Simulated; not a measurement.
# Slab bands of 1 layer of Tl on Cu(111), part 2 of 3

Aim: the slab bands of 1 layer of Tl on Cu(111), with their weight on the outer layers.

Plane-wave DFT, LDA, built-in PAW (the session's first sound run).

So far, work function, upper face (eV): step 2 (relaxation) 3.44.

## Step 3: Bands and layer weights

Projections on the atoms tell how each level spreads over the atomic layers. In a slab this thin or layered, weight on the outer layers doesn't make a level a surface state.

input.yaml reads:

```yaml
crystal:
  lattice:
    - [2.5526554801, 0.0, 0.0]
    - [1.27632774, 2.2106644929, 0.0]
    - [0.0, 0.0, 34.6738757742]
  atoms:
    - { symbol: Cu, position: [0.3333333333, 0.3333333333, 0.2660580825] }
    - { symbol: Cu, position: [0.6666666667, 0.6666666667, 0.3226828801] }
    - { symbol: Cu, position: [0.0, 0.0, 0.3797807038] }
    - { symbol: Cu, position: [0.3333333333, 0.3333333333, 0.4398903519] }
    - { symbol: Cu, position: [0.6666666667, 0.6666666667, 0.5] }
    - { symbol: Cu, position: [0.0, 0.0, 0.5601096481] }
    - { symbol: Cu, position: [0.3333333333, 0.3333333333, 0.6173488617] }
    - { symbol: Cu, position: [0.6666666667, 0.6666666667, 0.6746907733] }
    - { symbol: Tl, position: [0.0, 0.0, 0.7489268832] }
kpoints:
  mp_grid: { grid: [18, 18, 1] }
  band_path:
    path: [[0, 0, 0], [0.5, 0, 0], [0.66666667, 0.33333333, 0], [0, 0, 0]]
    npoints: 24
hamiltonian:
  xc: lda
scf:
  occupations: { method: fermi_dirac, width: 0.05 }
  convergence: { dr2_threshold: 1.0e-09 }
efield:
  axis: 3
  dipole_correction: true
  ramp_position: 0.97
  ramp_width: 0.06
output:
  fatbands: true
  dos: { projected: true, e_range: [-8, 5] }
  write_potential: true
  write_density: true
  volumetric_format: npy
  elf: true
```

On the command line:

```console
> dft run input.yaml --threads 4 --pin off --max-ram 12288MiB --backend cpu --events-out ev --progress --plain --runs-dir out
```

Numbers of over 12 decimals in the logs are rounded to 6 here.

The program printed:

```text
[...]
Crystal: 9 atoms, lattice volume = 195.667 Å³
Basis set: ecut = 420 eV, 3901 PW (Γ)
Bands: 99, of which v1, the nominal top of the filled ones, is band 83 counted from 1 (82 counted from 0)
Symmetry: 6 space group operations
[...]
k-points: 37 of 324 (time reversal used)
[...]
SCF iter   1: F=—  HF=-63588.850002 eV  |F-HF|=—  |Δ(HF+E_count)|=         —  Δρ=1.76e-2  dr2=2.38e0  ethr=1.77e-3  p=0.073 e·Å  D=6.75e-2 V/Å  ΔV_dip=-2.34 eV  dr2_dipole=1.75e0  V_vac-E_F(+/−)=2.75/5.10 eV  ⟨swp⟩=7.5  Hψ=15775  notcnv=0  defer=111
[...]
SCF iter  15: F=-63588.765222 eV  HF=-63588.765222 eV  |F-HF|=9.46e-11  |Δ(HF+E_count)|=   1.22e-9  Δρ=4.03e-7  dr2=4.12e-10  ethr=1.00e-12  p=0.052 e·Å  D=4.83e-2 V/Å  ΔV_dip=-1.67 eV  dr2_dipole=6.53e-11  V_vac-E_F(+/−)=3.43/5.11 eV  ⟨swp⟩=2.9  Hψ=7734  notcnv=0
SCF 1 converged in 15 iterations: F = -63588.765222 eV  dr2 = 4.12e-10
[...]
NSCF: frozen V_eff on 73 k-points
efield: sawtooth ramp at fractional position 0.9700 (kept from the solve that this one continues, or follows in the run), width 0.0600; the density the first Hamiltonian is built on has a dipole p = 0.052 e·Å; the dipole correction subtracts the counter field D = 4.83e-2 V/Å, which shifts the + side's vacuum level by -1.67 eV against the − side's; the planar-averaged density in the ramp window peaks in size at 2.1e-5 e/Å³
[...]
SCF converged after 15 iterations
Free energy (F): -63588.765222 eV
[...]
Internal energy: -63588.743950 eV  (E = F + TS)
E sigma→0 (E₀):  -63588.754586 eV
Entropy (-TS):   -0.021272 eV (-2.364 meV/atom)
Fermi energy:    7.876366 eV
Dipole field:    D = 0.048254 V/Å  (p = 0.052178 e·Å, saw-weighted, corrected)
Work function:   Φ+ = 3.4325 eV   Φ− = 5.1056 eV
[...]
--- Band table (eV; the first three rows and the last of 37) ---
  k-point 0: bands = [... 79 lower, 5.9695, 5.9695, 6.0721, 6.1371, 6.1371, 6.2524, 6.2524, 7.4340, ... 12 higher]
  k-point 1: bands = [... 79 lower, 5.8603, 5.9729, 6.0535, 6.1401, 6.2026, 6.2550, 6.6717, 7.7165, ... 12 higher]
  k-point 2: bands = [... 79 lower, 5.8484, 5.9816, 6.1219, 6.1484, 6.2624, 6.5561, 7.2714, 8.3340, ... 12 higher]
  k-point 36: bands = [... 79 lower, 8.8576, 11.0318, 11.0416, 11.0582, 11.1957, 11.2048, 11.2128, 11.4740, ... 12 higher]
```

Run time: 54 s. Hardware: 4 threads of Intel Xeon Platinum 8375C at 2.90GHz (Ice Lake), shared host; peak memory 1.5 GiB; 3.5 min of CPU time.

This step gave:

```
energy at zero smearing        : -63588.7546 eV
work function, upper face      : 3.432 eV
work function, lower face      : 5.106 eV
dipole along the normal        : 0.05218 e·Å
step between the vacuum levels : -1.673 eV
```

The density of states has structure finer than the step of the table below, so its rows give means over 0.5 eV, whole bins alone (the curve runs from -8 to 2 eV). Peaks (eV: height): -3.80: 32.0, -3.44: 29.6, -3.05: 43.6, -2.85: 30.1, -2.30: 35.4, -1.74: 41.0, -1.68: 43.1.

The density of states by energy, zero at the Fermi level; means over each step:

```csv
energy (eV),density of states (states/eV a cell)
-7.5,1.19
-7.0,1.35
-6.5,1.71
-6.0,2.26
-5.5,3.83
-5.0,7.59
-4.5,14.8
-4.0,16.9
-3.5,21.7
-3.0,28.6
-2.5,25.3
-2.0,27.5
-1.5,17.0
-1.0,3.30
-0.5,2.92
0.0,2.79
0.5,2.72
1.0,2.65
1.5,2.58
```

Projected DOS per atom over height of the atomic layer and energy from the Fermi level. Layers: Cu Cu Cu Cu Cu Cu Cu Cu Tl from below.

Values in states/eV, 22 rows by 9 columns, each cell a mean:
```
0.13 0.15 0.13 0.12 0.12 0.13 0.12 0.14 0.38
0.19 0.18 0.16 0.15 0.16 0.15 0.14 0.14 0.38
0.19 0.20 0.16 0.17 0.16 0.16 0.16 0.15 0.43
0.25 0.22 0.22 0.22 0.22 0.21 0.22 0.19 0.40
0.28 0.23 0.23 0.24 0.24 0.23 0.21 0.20 0.39
0.31 0.27 0.28 0.29 0.29 0.29 0.27 0.24 0.31
0.38 0.31 0.33 0.34 0.34 0.34 0.36 0.30 0.32
2.05 1.61 1.43 1.37 1.28 1.03 0.77 0.45 0.39
4.68 3.88 3.51 3.89 3.97 4.06 4.05 2.38 0.26
3.52 2.45 3.34 3.30 3.32 3.02 3.33 3.44 0.21
4.76 2.61 2.70 3.23 3.25 2.91 2.15 2.91 0.21
2.52 3.27 3.58 3.36 3.29 3.49 3.79 4.57 0.27
1.83 2.21 2.45 2.28 2.33 2.38 1.92 3.00 0.34
1.30 2.14 1.91 2.13 2.10 2.03 2.01 2.31 0.36
0.87 2.04 1.57 1.34 1.33 1.58 2.05 1.69 0.29
0.52 1.19 1.02 0.77 0.78 0.97 1.17 0.73 0.15
0.30 0.47 0.44 0.38 0.38 0.48 0.58 0.43 0.28
0.20 0.26 0.28 0.25 0.24 0.27 0.30 0.26 0.24
0.15 0.20 0.22 0.17 0.19 0.20 0.20 0.19 0.21
0.11 0.17 0.17 0.15 0.16 0.17 0.17 0.15 0.20
0.08 0.16 0.13 0.14 0.13 0.14 0.14 0.11 0.19
0.06 0.14 0.10 0.11 0.11 0.10 0.13 0.08 0.18
```
Columns: height of the atomic layer (Å) from 9.23 to 26.0 (not evenly spaced); rows upwards: energy from the Fermi level (eV) from -7.96 to 1.95.

Shares of the projected weight; 9 atomic layers. Electronic bands along the path, in eV, zero at the Fermi level:

```csv
point,band 80,band 81,band 82,band 83,band 84,band 85,band 86,band 87
Γ,-1.91,-1.91,-1.80,-1.74,-1.74,-1.62,-1.62,-0.44
halfway,-1.87,-1.70,-1.58,-1.53,-0.89,-0.02,1.11,2.47
M,-0.79,-0.23,0.32,0.69,0.94,1.14,1.30,1.45
halfway,0.80,0.98,1.25,1.50,1.76,2.08,2.46,2.78
K,0.98,3.16,3.17,3.18,3.32,3.33,3.34,3.60
halfway,-1.73,-1.68,-1.65,-1.13,-0.40,0.54,1.72,3.12
Γ,-1.91,-1.91,-1.80,-1.74,-1.74,-1.62,-1.62,-0.44
```

Of the projections kept (top two layers, bottom two layers, interior), the largest for each band there; the rest of the weight can lie on other orbitals:

```csv
point,band 80,band 81,band 82,band 83,band 84,band 85,band 86,band 87
Γ,interior 0.74,interior 0.74,bottom two layers 0.40,interior 0.79,interior 0.79,bottom two layers 0.65,bottom two layers 0.65,bottom two layers 0.62
M,top two layers 0.45,interior 0.58,interior 0.72,interior 0.67,interior 0.59,interior 0.61,interior 0.65,bottom two layers 0.69
K,top two layers 0.99,interior 0.64,interior 0.71,interior 0.77,bottom two layers 0.61,interior 0.71,interior 0.79,interior 0.71
Γ,interior 0.74,interior 0.74,bottom two layers 0.40,interior 0.79,interior 0.79,bottom two layers 0.65,bottom two layers 0.65,bottom two layers 0.62
```

Surface states, by row:

```csv
point,level (eV from the Fermi level),share on the top two layers,share on the bottom two layers
Γ,-2.992,0.04861,0.7593
Γ,-2.828,2.85e-4,0.806
Γ,-2.828,2.85e-4,0.806
K,-2.86,3.03e-6,0.9798
K,-2.812,1.00e-6,0.9929
K,-2.129,3.24e-4,0.9077
K,-1.206,0.9697,2.05e-6
K,0.8412,0.9995,0
K,0.9812,0.9865,0
M,-1.846,0.885,0.0217
M,-1.415,2.50e-5,0.9764
M,-0.7891,0.4531,0.3858
```

Electrostatic potential energy in the ca plane at fractional y = 0.000, with atoms of Cu and Tl within 0.2 Å of it. With pseudopotentials it is smooth inside the atoms' cores, unlike the true potential.

Ten even steps from '0' (-40 eV) to '9' (12 eV), each cell a mean:
```
99999820016999999999998500005899999999999999
98889852148988899988998720027999999999999999
87678987789876789866899864468999999999999999
85468999999864688745799887788999999999999999
86568998889865689755799876678999999999999999
98789974368987899877899741147999999999999999
99999830027999999999998510016899999999999999
99999710006999999999998400004899999999999999
```
Columns run along c (16.0 Å, from fractional 0.48 to 0.94 of the cell; values clipped at the 3rd and 97th percentile), rows up along a (2.6 Å). Atoms in or near the plane, at fractional coordinates: Cu at (0.56, 0.00), Tl at (0.75, 0.00).

Valence density in the ca plane at fractional y = 0.000, with atoms of Cu and Tl within 0.2 Å of it. It is the smooth field of the valence electrons, not physical close to the nuclei.

Ten steps, logarithmic in the rise over the least value, from '0' (0 e/Å³) to '9' (46 e/Å³), each cell a mean:
```
00000148852100000000001245542000000000000000
01110125531111100111000134431000000000000000
11211011111112111122100112211000000000000000
12221001100123211122100011110000000000000000
12211001110112211122100012210000000000000000
01110113321111100111100123321000000000000000
00100137751101000010001235532000000000000000
00000159962100000000001246642000000000000000
```
Columns run along c (16.0 Å, from fractional 0.48 to 0.94 of the cell), rows up along a (2.6 Å). Atoms in or near the plane, at fractional coordinates: Cu at (0.56, 0.00), Tl at (0.75, 0.00).

ELF in the ca plane at fractional y = 0.000, with atoms of Cu and Tl within 0.2 Å of it. It is the smooth field of the valence electrons, not physical close to the nuclei.

Values, 5 rows by 16 columns, each cell a mean:
```
0.21 0.23 0.34 0.31 0.24 0.22 0.23 0.25 0.30 0.12 0.39 0.23 0.02 0.00 0.00 0.00
0.18 0.19 0.19 0.20 0.19 0.19 0.19 0.18 0.27 0.33 0.32 0.13 0.02 0.00 0.00 0.00
0.18 0.19 0.22 0.22 0.18 0.19 0.19 0.18 0.23 0.29 0.26 0.10 0.01 0.00 0.00 0.00
0.18 0.20 0.21 0.21 0.20 0.20 0.19 0.20 0.30 0.28 0.36 0.17 0.02 0.00 0.00 0.00
0.23 0.25 0.44 0.39 0.26 0.23 0.25 0.28 0.29 0.06 0.39 0.25 0.03 0.00 0.00 0.00
```
Columns run along c (16.0 Å, from fractional 0.48 to 0.94 of the cell), rows up along a (2.6 Å). Atoms in or near the plane, at fractional coordinates: Cu at (0.56, 0.00), Tl at (0.75, 0.00).

The work function of the upper face is 3.43 eV.

## Step 4: With spin-orbit coupling

This step: plane-wave DFT, PBE, fully relativistic PAW with spin-orbit coupling.

Heavy atoms split their bands by spin-orbit coupling, so the bands are run again with fully relativistic files.

input.yaml, the sections that differ from step 3:

```yaml
hamiltonian:
  xc: pbe
  pseudopotentials: { kind: paw_fr }
magnetization:
  noncollinear: true
  spin_orbit: true
scf:
  occupations: { method: fermi_dirac, width: 0.05 }
  convergence: { dr2_threshold: 1.0e-08 }
output:
  fatbands: true
  write_potential: true
  write_density: true
  volumetric_format: npy
kpoints:
  mp_grid: { grid: [18, 18, 1] }
  band_path:
    path: [[0, 0, 0], [0.5, 0, 0], [0.66666667, 0.33333333, 0], [0, 0, 0]]
    npoints: 14
# crystal, efield: as in step 3
```

The program printed:

```text
[...]
non-collinear run that drives no moment, with spin-orbit: no starting moment large enough to seed its density (crystal.atoms[].spin), no starting occupations that ask for one, no magnetisation constraint and no magnetic field, so the semilocal B_xc is pinned to zero
Crystal: 9 atoms, lattice volume = 195.667 Å³
Basis set: ecut = 420 eV, 3901 PW (Γ)
Bands: 198, of which v1, the nominal top of the filled ones, is band 165 counted from 1 (164 counted from 0)
Symmetry: 6 space group operations + 6 with time reversal
[...]
k-points: 37 of 324 (time reversal used)
Projection manifold: j_resolved (fully-relativistic pseudo-atomic orbitals)
[...]
SCF iter   1: F=—  HF=-64487.696721 eV  |F-HF|=—  |Δ(HF+E_count)|=         —  Δρ=1.81e-1  dr2=4.11e1  dr2_m=0.00e0 (ungated)  ethr=3.10e-3  |M|=0.00e0 ∫|m|=0.00e0 μB  |m|>n=0.0e0 m-floor=0.0e0 τ_xc=0.0e0  β_m=1.00  p=-0.000 e·Å  D=-2.03e-6 V/Å  ΔV_dip=0.00 eV  dr2_dipole=7.41e-1  V_vac-E_F(+/−)=4.39/4.39 eV  ⟨swp⟩=10.2  Hψ=42628  notcnv=0  defer=496
[...]
spin=Noncollinear: LDOS preconditioning applied to the charge; magnetization (m_x, m_y, m_z) channels mix plain (no charge-response kernel on spin).
SCF iter   2: F=—  HF=-64535.710012 eV  |F-HF|=—  |Δ(HF+E_count)|=    4.80e1  Δρ=3.70e-1  dr2=2.57e2  dr2_m=0.00e0 (ungated)  ethr=3.10e-3  |M|=0.00e0 ∫|m|=0.00e0 μB  |m|>n=0.0e0 m-floor=0.0e0 τ_xc=0.0e0  β_m=0.47  p=0.084 e·Å  D=7.80e-2 V/Å  ΔV_dip=-2.70 eV  dr2_dipole=6.08e1  V_vac-E_F(+/−)=0.47/3.18 eV  ⟨swp⟩=3.5  Hψ=18943  notcnv=0  defer=838  recentre
[...]
SCF iter  16: F=-64480.446664 eV  HF=-64480.446664 eV  |F-HF|=2.55e-10  |Δ(HF+E_count)|=   8.27e-9  Δρ=9.47e-7  dr2=2.18e-9  dr2_m=0.00e0 (ungated)  ethr=6.06e-12  |M|=0.00e0 ∫|m|=0.00e0 μB  |m|>n=0.0e0 m-floor=0.0e0 τ_xc=0.0e0  p=0.050 e·Å  D=4.66e-2 V/Å  ΔV_dip=-1.61 eV  dr2_dipole=6.46e-10  V_vac-E_F(+/−)=3.13/4.75 eV  ⟨swp⟩=3.4  Hψ=15555  notcnv=0
SCF 1 converged in 16 iterations: F = -64480.446664 eV  dr2 = 2.18e-9
[...]
SCF converged after 16 iterations
Magnetization: |M| = 0.0000 μB,  M = (+0.0000, +0.0000, +0.0000) μB
Absolute magnetization: 0.0000 μB (∫|m|)
  site 0: m = (+0.0000, +0.0000, +0.0000) μB, |m| = 0.0000 μB  (R = 1.01 Å)
  site 1: m = (+0.0000, +0.0000, +0.0000) μB, |m| = 0.0000 μB  (R = 1.01 Å)
  site 2: m = (+0.0000, +0.0000, +0.0000) μB, |m| = 0.0000 μB  (R = 1.02 Å)
  site 3: m = (+0.0000, +0.0000, +0.0000) μB, |m| = 0.0000 μB  (R = 1.05 Å)
  site 4: m = (+0.0000, +0.0000, +0.0000) μB, |m| = 0.0000 μB  (R = 1.05 Å)
  site 5: m = (+0.0000, +0.0000, +0.0000) μB, |m| = 0.0000 μB  (R = 1.02 Å)
  site 6: m = (+0.0000, +0.0000, +0.0000) μB, |m| = 0.0000 μB  (R = 1.02 Å)
  site 7: m = (+0.0000, +0.0000, +0.0000) μB, |m| = 0.0000 μB  (R = 1.02 Å)
  site 8: m = (+0.0000, +0.0000, +0.0000) μB, |m| = 0.0000 μB  (R = 1.05 Å)
Free energy (F): -64480.446664 eV
[...]
Internal energy: -64480.425257 eV  (E = F + TS)
E sigma→0 (E₀):  -64480.435960 eV
Entropy (-TS):   -0.021407 eV (-2.379 meV/atom)
Fermi energy:    8.256628 eV
Dipole field:    D = 0.046599 V/Å  (p = 0.050389 e·Å, saw-weighted, corrected)
Work function:   Φ+ = 3.1301 eV   Φ− = 4.7458 eV
[...]
--- Band table (eV; the first three rows and the last of 37) ---
  k-point 0: bands = [... 161 lower, 6.4190, 6.4304, 6.4304, 6.4992, 6.4992, 6.5919, 6.5919, 6.6084, ... 29 higher]
  k-point 1: bands = [... 161 lower, 6.3757, 6.4293, 6.4635, 6.5414, 6.5434, 6.5953, 6.6162, 6.6591, ... 29 higher]
  k-point 2: bands = [... 161 lower, 6.3916, 6.5123, 6.5220, 6.5591, 6.5657, 6.6583, 6.6646, 6.9523, ... 29 higher]
  k-point 36: bands = [... 161 lower, 11.4133, 11.4300, 11.4356, 11.4466, 11.4478, 11.5647, 11.5669, 11.5687, ... 29 higher]
```

Run time: 5.2 min. Hardware: 4 threads; peak memory 4.7 GiB; 21 min of CPU time.

Numbers from this step:

| Item | Value |
| --- | --- |
| energy at zero smearing | -64480.4360 eV |
| work function, upper face | 3.130 eV |
| work function, lower face | 4.746 eV |
| dipole along the normal | 0.05039 e·Å |
| step between the vacuum levels | -1.616 eV |

Shares of the projected weight; 9 atomic layers. The electronic bands at the labelled points (eV, zero at the Fermi level):

```csv
point,band 163,band 164,band 165,band 166,band 167,band 168,band 169,band 170
Γ,-1.83,-1.83,-1.76,-1.76,-1.66,-1.66,-1.65,-1.65
halfway,-1.57,-1.57,-1.50,-1.50,-0.87,-0.87,-0.02,-0.01
M,0.32,0.32,0.70,0.70,0.95,0.95,1.14,1.14
halfway,1.25,1.26,1.50,1.51,1.76,1.76,2.08,2.09
K,3.17,3.18,3.19,3.19,3.31,3.31,3.31,3.32
halfway,-1.62,-1.61,-1.11,-1.11,-0.39,-0.39,0.54,0.56
Γ,-1.83,-1.83,-1.76,-1.76,-1.66,-1.66,-1.65,-1.65
```

Of the projections kept (top two layers, bottom two layers, interior), the largest for each band there; the rest of the weight can lie on other orbitals:

```csv
point,band 163,band 164,band 165,band 166,band 167,band 168,band 169,band 170
Γ,interior 0.75,interior 0.75,interior 0.84,interior 0.84,interior 0.79,interior 0.79,bottom two layers 0.68,bottom two layers 0.68
M,interior 0.72,interior 0.72,interior 0.67,interior 0.67,interior 0.60,interior 0.60,interior 0.61,interior 0.61
K,interior 0.77,interior 0.75,interior 0.75,interior 0.77,bottom two layers 0.58,bottom two layers 0.61,interior 0.76,interior 0.73
Γ,interior 0.75,interior 0.75,interior 0.84,interior 0.84,interior 0.79,interior 0.79,bottom two layers 0.68,bottom two layers 0.68
```

Surface states, by row:

```csv
point,level (eV from the Fermi level),share on the top two layers,share on the bottom two layers
Γ,-2.914,7.70e-5,0.8707
Γ,-2.914,7.70e-5,0.8707
Γ,-2.708,0.002965,0.7492
Γ,-2.708,0.002965,0.7492
Γ,1.655,0.7443,0.001212
Γ,1.655,0.7443,0.001212
K,-2.955,1.51e-5,0.9691
K,-2.801,0,0.9997
K,-2.799,1.01e-6,0.9818
K,-2.738,3.02e-6,0.9782
K,-2.145,2.23e-4,0.8923
K,-2.085,2.37e-4,0.9406
K,-0.9605,0.9817,0
K,-0.9605,0.9793,0
K,0.261,0.998,0
K,0.3694,0.9912,0
K,1.354,0.9992,0
K,1.492,0.9783,0
M,-1.377,0.01385,0.8583
M,-1.377,0.01385,0.8583
M,-0.7992,0.4511,0.3665
M,-0.7992,0.4511,0.3665
```

The work function of the upper face is 3.13 eV.

(Part 2 of 3 ends here.)

[Logs are printed without paths, hosts, clocks, repeated set-up lines and the standing remarks that a program may print on its own settings, such as how far it seeks lower states.]

[Hosts, paths, dates, database ids (printed as entryN), source tags and the programs' standing remarks are cut or masked in the printed files.]

[Maps of the electrostatic potential energy from the program leave out the sawtooth potential of an applied field or a dipole correction, so their vacuum need not be flat; planar profiles and work functions include it.]

[The density of states shown here was stored with 400 of the rows of the run's finer table, so its peaks can read low, often by over a quarter, or be missed, and its means over a window can be off by a tenth or more.]
